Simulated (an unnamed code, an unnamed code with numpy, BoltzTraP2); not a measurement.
# Strain and the band edges of NaCuH2 (invented, alpha-NaFeO2 type), part 2 of 2

What does a small strain do to the gap and valleys of NaCuH2 (invented, alpha-NaFeO2 type)? The cell was relaxed beforehand at this level; its volume lies 18.6 % under that of the starting entry.

unnamed code; DFT PBE, scalar-relativistic, plane waves, PAW.

So far. Step 5 (Strained cell: uniform, -0.5 %): The pressure is 0.86 GPa.

**7. Strained cell: along x, -0.5 %**

The same strain reversed: the difference of the two runs gives the linear term.

Contents of input.yaml:

```yaml
crystal:
  lattice:
    - [1.4904883166, 0.8648581214, 5.0647812235]
    - [-1.4904883166, 0.8648581214, 5.0647812235]
    - [0.0, -1.7297162429, 5.0647812235]
  atoms:
    - { symbol: Na, position: [1.0, 0.0, 0.0] }
    - { symbol: Cu, position: [0.5, 0.5, 0.5] }
    - { symbol: H, position: [0.2280021787, 0.2280021787, 0.2280021787] }
    - { symbol: H, position: [0.7719978213, 0.7719978213, 0.7719978213] }
kpoints:
  mp_grid: { grid: [9, 9, 9] }
hamiltonian:
  xc: pbe
scf:
  occupations: { method: gaussian, width: 0.01 }
  n_extra_bands: 7
output:
  forces: true
  stress: true
  eigenvalues: true
  eigenstates:
    kpoints:
      - [-0.149579504, 0.399203991, 0.399203991]
      - [0.399203991, -0.149579504, 0.399203991]
      - [0.399203991, 0.399203991, -0.149579504]
      - [0.0, 0.0, 0.0]
      - [0.0, -0.349395337, 0.349395337]
      - [-0.349395337, 0.0, 0.349395337]
      - [-0.349395337, 0.349395337, 0.0]
      - [0.000875649, -0.255722016, 0.256674629]
      - [0.000875649, 0.256674629, -0.255722016]
      - [-0.255722016, 0.000875649, 0.256674629]
      - [0.256674629, 0.000875649, -0.255722016]
      - [-0.255722016, 0.256674629, 0.000875649]
      - [0.256674629, -0.255722016, 0.000875649]
  write_potential: true
  volumetric_format: npy
relax:
  adjacent_minimum: "off"
  f_tol: 0.002
  max_steps: 30
```

Command:

```bash
> dft run input.yaml --threads 2 --pin off --max-ram 5120MiB --backend cpu --events-out ev --progress --plain --runs-dir out
```

Numbers of over 12 decimals in the logs are rounded to 6 here.

The program printed:

```text
[...]
Crystal: 4 atoms, lattice volume = 39.173 Å³
Basis set: ecut = 420 eV, 757 PW (Γ), FFT grids on a1−a2, a2, −a2+a3, exchange–correlation on 40×72×48 points (8 copies of the dense FFT grid, shifted against one another)
Bands: 22, of which v1, the nominal top of the filled ones, is band 15 counted from 1 (14 counted from 0)
Symmetry: 4 space group operations
[...]
--- Relaxed structure (3 steps of the walk, 3 accepted, 0 SCFs on fresh bases) ---
  F+E_penalty+E_count = -8142.74126194 eV   max|allowed force component| = 5.836e-4 eV/Å
  atoms:
    - { symbol: Na, position: [1.0, 0.0, 0.0] }
    - { symbol: Cu, position: [0.5, 0.5, 0.500000] }
    - { symbol: H, position: [0.226933, 0.226933, 0.230506] }
    - { symbol: H, position: [0.773067, 0.773067, 0.769494] }
[key lines of the parts left out:]
SCF converged after 6 iterations
Free energy (F): -8142.741262 eV
Fermi energy:    8.495736 eV
P = ⅓ Tr σ = 0.2723 GPa (2.723 kbar)
```

Wall time 12 s (2 threads of Arm Neoverse V2, shared host); peak memory 0.43 GiB.

Step by step:

```
step  energy less that of the first step (eV)  largest force component (eV/Å)
   1                                   0.0000                          0.0095
   2                                   0.0000                          0.0056
   3                                  -0.0001                          0.0006
```

The run keeps the 4 symmetry operations that it works with, so distortions that break them were not tested.

Final coordinates:

```xyz
4
Lattice="1.4905 0.8649 5.0648 -1.4905 0.8649 5.0648 0.0000 -1.7297 5.0648" Properties=species:S:1:pos:R:3 pbc="T T T"
Na    1.4905    0.8649    5.0648
Cu    0.0000    0.0000    7.5972
H     0.0000   -0.0062    3.4662
H     0.0000    0.0062   11.7282
```

From the run's Fermi level; bands 1 to 15 are filled. Levels at the listed points:

```
     k1       k2       k3  band 13 (eV)  band 14 (eV)  band 15 (eV)  band 16 (eV)  band 17 (eV)  band 18 (eV)
-0.1496   0.3992   0.3992        -2.935        -2.417       -0.9999        0.6537         2.175         7.844
 0.3992  -0.1496   0.3992        -2.935        -2.417       -0.9999        0.6537         2.175         7.844
 0.3992   0.3992  -0.1496        -2.931        -2.421        -1.046        0.6278          2.16         7.773
      0        0        0         -3.11        -2.786        -2.785        0.6478         8.881         10.52
      0  -0.3494   0.3494        -3.055        -1.461         -1.05        0.6442         2.554         3.933
-0.3494        0   0.3494        -3.055        -1.461         -1.05        0.6442         2.554         3.933
-0.3494   0.3494        0        -3.055        -1.454        -1.068        0.6422         2.532         3.947
9.00e-4  -0.2557   0.2567        -3.132        -2.173       -0.5843          1.94         2.936         3.954
9.00e-4   0.2567  -0.2557        -3.132        -2.173       -0.5846          1.94         2.936         3.954
-0.2557  9.00e-4   0.2567        -3.132        -2.173       -0.5843          1.94         2.936         3.954
 0.2567  9.00e-4  -0.2557        -3.132        -2.173       -0.5846          1.94         2.936         3.954
-0.2557   0.2567  9.00e-4        -3.127        -2.172       -0.5498         1.894         2.942         3.978
 0.2567  -0.2557  9.00e-4        -3.127        -2.172       -0.5498         1.894         2.942         3.978
```

First to last step the energy falls by 0.000 eV; the largest move, 0.006 Å, is that of H4 and 1 other atom alike.

**8. Strained cell: along z, +0.5 %**

A stretch along z gives the potentials and stresses for that axis.

Changes to input.yaml since step 7:

```diff
@@ -2,5 +2,5 @@
   lattice:
-    - [1.4904883166, 0.8648581214, 5.0647812235]
-    - [-1.4904883166, 0.8648581214, 5.0647812235]
-    - [0.0, -1.7297162429, 5.0647812235]
+    - [1.4979782077, 0.8648581214, 5.0901051296]
+    - [-1.4979782077, 0.8648581214, 5.0901051296]
+    - [0.0, -1.7297162429, 5.0901051296]
   atoms:
```

The program printed:

```text
[...]
Crystal: 4 atoms, lattice volume = 39.567 Å³
Basis set: ecut = 420 eV, 761 PW (Γ), FFT grids on a1−a2, a2, −a2+a3, exchange–correlation on 48×72×48 points (8 copies of the dense FFT grid, shifted against one another)
Bands: 22, of which v1, the nominal top of the filled ones, is band 15 counted from 1 (14 counted from 0)
Symmetry: 12 space group operations
[...]
--- Relaxed structure (1 steps of the walk, 1 accepted, 0 SCFs on fresh bases) ---
  F+E_penalty+E_count = -8142.74105795 eV   max|allowed force component| = 1.690e-3 eV/Å
  atoms:
    - { symbol: Na, position: [1.0, -5.551115123125783e-17, 0.0] }
    - { symbol: Cu, position: [0.500000, 0.500000, 0.5] }
    - { symbol: H, position: [0.228002, 0.228002, 0.2280021787] }
    - { symbol: H, position: [0.771998, 0.771998, 0.771998] }
[key lines of the parts left out:]
SCF converged after 6 iterations
Free energy (F): -8142.741058 eV
Fermi energy:    8.351929 eV
P = ⅓ Tr σ = -0.2959 GPa (-2.959 kbar)
```

Run time: 2.2 s. Hardware: 2 threads; peak memory 0.36 GiB; 4.1 s of CPU time.

From the run's Fermi level; bands 1 to 15 are filled. Levels at the listed points:

```
     k1       k2       k3  band 13 (eV)  band 14 (eV)  band 15 (eV)  band 16 (eV)  band 17 (eV)  band 18 (eV)
-0.1496   0.3992   0.3992        -2.882        -2.373       -0.9831        0.6725         2.188         7.772
 0.3992  -0.1496   0.3992        -2.882        -2.373       -0.9831        0.6725         2.188         7.772
 0.3992   0.3992  -0.1496        -2.882        -2.373       -0.9831        0.6725         2.188         7.772
      0        0        0        -3.065        -2.736        -2.736        0.6388         8.861         10.47
      0  -0.3494   0.3494        -3.002        -1.421        -1.022        0.6695          2.57         3.947
-0.3494        0   0.3494        -3.002        -1.421        -1.022        0.6695          2.57         3.947
-0.3494   0.3494        0        -3.002        -1.421        -1.022        0.6695          2.57         3.947
9.00e-4  -0.2557   0.2567        -3.076         -2.13       -0.5447         1.942          2.96         3.958
9.00e-4   0.2567  -0.2557        -3.076         -2.13       -0.5447         1.942          2.96         3.958
-0.2557  9.00e-4   0.2567        -3.076         -2.13       -0.5447         1.942          2.96         3.958
 0.2567  9.00e-4  -0.2557        -3.076         -2.13       -0.5447         1.942          2.96         3.958
-0.2557   0.2567  9.00e-4        -3.076         -2.13       -0.5447         1.942          2.96         3.958
 0.2567  -0.2557  9.00e-4        -3.076         -2.13       -0.5447         1.942          2.96         3.958
```

**9. Strained cell: along z, -0.5 %**

The opposite sign, so that central differences cancel the even orders.

Changes to input.yaml since step 8:

```diff
@@ -2,5 +2,5 @@
   lattice:
-    - [1.4979782077, 0.8648581214, 5.0901051296]
-    - [-1.4979782077, 0.8648581214, 5.0901051296]
-    - [0.0, -1.7297162429, 5.0901051296]
+    - [1.4979782077, 0.8648581214, 5.0394573174]
+    - [-1.4979782077, 0.8648581214, 5.0394573174]
+    - [0.0, -1.7297162429, 5.0394573174]
   atoms:
```

The program printed:

```text
[...]
Crystal: 4 atoms, lattice volume = 39.173 Å³
Basis set: ecut = 420 eV, 761 PW (Γ), FFT grids on a1−a2, a2, −a2+a3, exchange–correlation on 48×72×48 points (8 copies of the dense FFT grid, shifted against one another)
Bands: 22, of which v1, the nominal top of the filled ones, is band 15 counted from 1 (14 counted from 0)
Symmetry: 12 space group operations
[...]
--- Relaxed structure (1 steps of the walk, 1 accepted, 0 SCFs on fresh bases) ---
  F+E_penalty+E_count = -8142.74109453 eV   max|allowed force component| = 1.323e-3 eV/Å
  atoms:
    - { symbol: Na, position: [1.0, 0.0, 5.551115123125783e-17] }
    - { symbol: Cu, position: [0.5, 0.5, 0.5] }
    - { symbol: H, position: [0.2280021787, 0.2280021787, 0.228002] }
    - { symbol: H, position: [0.7719978213, 0.7719978213, 0.7719978213] }
[key lines of the parts left out:]
SCF converged after 6 iterations
Free energy (F): -8142.741095 eV
Fermi energy:    8.474744 eV
P = ⅓ Tr σ = 0.2950 GPa (2.950 kbar)
```

Elapsed: 2.2 s, on 2 threads; peak memory 0.35 GiB.

From the run's Fermi level; bands 1 to 15 are filled. Levels at the listed points:

```
     k1       k2       k3  band 13 (eV)  band 14 (eV)  band 15 (eV)  band 16 (eV)  band 17 (eV)  band 18 (eV)
-0.1496   0.3992   0.3992        -2.925        -2.413         -1.01        0.6445         2.187         7.901
 0.3992  -0.1496   0.3992        -2.925        -2.413         -1.01        0.6445         2.187         7.901
 0.3992   0.3992  -0.1496        -2.925        -2.413         -1.01        0.6445         2.187         7.901
      0        0        0        -3.107        -2.779        -2.779        0.7289         8.835         10.54
      0  -0.3494   0.3494        -3.046        -1.456        -1.054        0.6178         2.554         3.949
-0.3494        0   0.3494        -3.046        -1.456        -1.054        0.6178         2.554         3.949
-0.3494   0.3494        0        -3.046        -1.456        -1.054        0.6178         2.554         3.949
9.00e-4  -0.2557   0.2567         -3.12        -2.168       -0.5617         1.901         2.947         4.011
9.00e-4   0.2567  -0.2557         -3.12        -2.168       -0.5617         1.901         2.947         4.011
-0.2557  9.00e-4   0.2567         -3.12        -2.168       -0.5617         1.901         2.947         4.011
 0.2567  9.00e-4  -0.2557         -3.12        -2.168       -0.5617         1.901         2.947         4.011
-0.2557   0.2567  9.00e-4         -3.12        -2.168       -0.5617         1.901         2.947         4.011
 0.2567  -0.2557  9.00e-4         -3.12        -2.168       -0.5617         1.901         2.947         4.011
```

**10. Deformation potentials**

Levels of different cells share no zero. Differences between bands need none; single edges are taken against a deep semicore band.

This step: DFT PBE, scalar-relativistic, plane waves, PAW (unnamed code with numpy post-processing).

This step gave:

- modulus for uniform scaling (Voigt): 55.9 GPa
- conduction volume potential: -3.59 eV, from the deepest semicore band
- valence volume potential: -2.279 eV, from the deepest semicore band
- longitudinal constants: 64.9, 64.9, 123.6 GPa, along x, y and z of the run's Cartesian frame, ions relaxed
- effective acoustic potentials: 4.34, 3.24 eV, electrons and holes, as the scattering model takes them: the volume part, with a shear part where a uniaxial potential or b and d were obtained; below cubic symmetry the r.m.s. over the strain directions that were run, each counted once
- bulk modulus: 55.7 GPa
- volume deformation potential of the gap: -1.311 eV, dE_gap/dlnV
- pressure coefficient of the gap: 27.1 meV/GPa

Central differences at +-0.005; hydro per unit volume strain; mean over a degenerate set; potential at the nuclei: smooth potential under a Gaussian of 0.2 Å, mean over atoms; neither reference gives absolute potentials. Deformation, by row:

```
strain        band            point  kx (Å⁻¹)  ky (Å⁻¹)  kz (Å⁻¹)  dE/d(strain), from the electrostatic potential at the nuclei (eV)  the same from the deepest semicore band (eV)  lowest branch less the mean (eV)  highest branch less the mean (eV)
 hydro  conduction   (0.15,0.6,0.6)     0.946     0.546    -0.559                                                                  -                                        -2.739                                 -                                  -
 hydro  conduction                Γ         0         0         0                                                                  -                                          -3.7                                 -                                  -
 hydro  conduction  (0,-0.65,-0.35)     0.733     1.152    -0.414                                                                  -                                         -3.59                                 -                                  -
 hydro     valence       Γ-S_0 0.75     0.538     -0.93     0.001                                                                  -                                        -2.279                                 -                                  -
    xx  conduction   (0.15,0.6,0.6)     0.946     0.546    -0.559                                                                  -                                        -5.211                                 -                                  -
    xx  conduction   (0.15,0.6,0.6)         0    -1.093    -0.559                                                                  -                                        -0.227                                 -                                  -
    xx  conduction                Γ         0         0         0                                                                  -                                         0.921                                 -                                  -
    xx  conduction  (0,-0.65,-0.35)     0.733     1.152    -0.414                                                                  -                                        -6.141                                 -                                  -
    xx  conduction  (0,-0.65,-0.35)     0.632     1.211     0.414                                                                  -                                        -5.726                                 -                                  -
    xx     valence       Γ-S_0 0.75     0.538     -0.93     0.001                                                                  -                                        -0.031                                 -                                  -
    xx     valence       Γ-S_0 0.75    -0.536     0.931     0.001                                                                  -                                         0.016                                 -                                  -
    xx     valence       Γ-S_0 0.75    -1.075    -0.001     0.001                                                                  -                                        -6.937                                 -                                  -
    zz  conduction   (0.15,0.6,0.6)     0.946     0.546    -0.559                                                                  -                                        -1.127                                 -                                  -
    zz  conduction                Γ         0         0         0                                                                  -                                        -12.93                                 -                                  -
    zz  conduction  (0,-0.65,-0.35)     0.733     1.152    -0.414                                                                  -                                         1.238                                 -                                  -
    zz     valence       Γ-S_0 0.75     0.538     -0.93     0.001                                                                  -                                        -2.234                                 -                                  -
```

One per cent more volume, by uniform scaling, moves the gap of 1.20 eV by -13 meV.

**11. Results**

- modulus for uniform scaling (Voigt): 55.9 GPa
- conduction volume potential: -3.59 eV, from the deepest semicore band
- valence volume potential: -2.279 eV, from the deepest semicore band
- longitudinal constants: 64.9, 64.9, 123.6 GPa, along x, y and z of the run's Cartesian frame, ions relaxed
- effective acoustic potentials: 4.34, 3.24 eV, electrons and holes, as the scattering model takes them: the volume part, with a shear part where a uniaxial potential or b and d were obtained; below cubic symmetry the r.m.s. over the strain directions that were run, each counted once
- bulk modulus: 55.7 GPa
- volume deformation potential of the gap: -1.311 eV, dE_gap/dlnV
- pressure coefficient of the gap: 27.1 meV/GPa

In words: The gap changes by -1.31 eV per unit of uniform volume strain, and by 27 meV per GPa of hydrostatic pressure. Uniform shrinking of the cell opens the gap. Pressure strains the axes unevenly, so the pressure coefficient follows from the strain along each axis and is not the volume potential over the bulk modulus. Differences between bands need no reference. Shifts of a single edge depend on the reference, and the one used here is not absolute. The structure was built on a prototype and is not known to exist; its stability against other structures was not tested. A zone-centre mode is imaginary: this structure is unstable and would distort. An elastic constant combination is negative: this structure is mechanically unstable. Below cubic symmetry pressure strains the axes unequally, so the pressure coefficient is built from the potentials along the axes and differs from −a/B.

[Launcher and loader lines and one remark on files are left out of these logs.]

[Logs are printed without paths, hosts, clocks, repeated set-up lines and the standing remarks that a program may print on its own settings, such as how far it seeks lower states.]

[Hosts, paths, dates, database ids (printed as entryN), source tags and the programs' standing remarks are cut or masked in the printed files.]
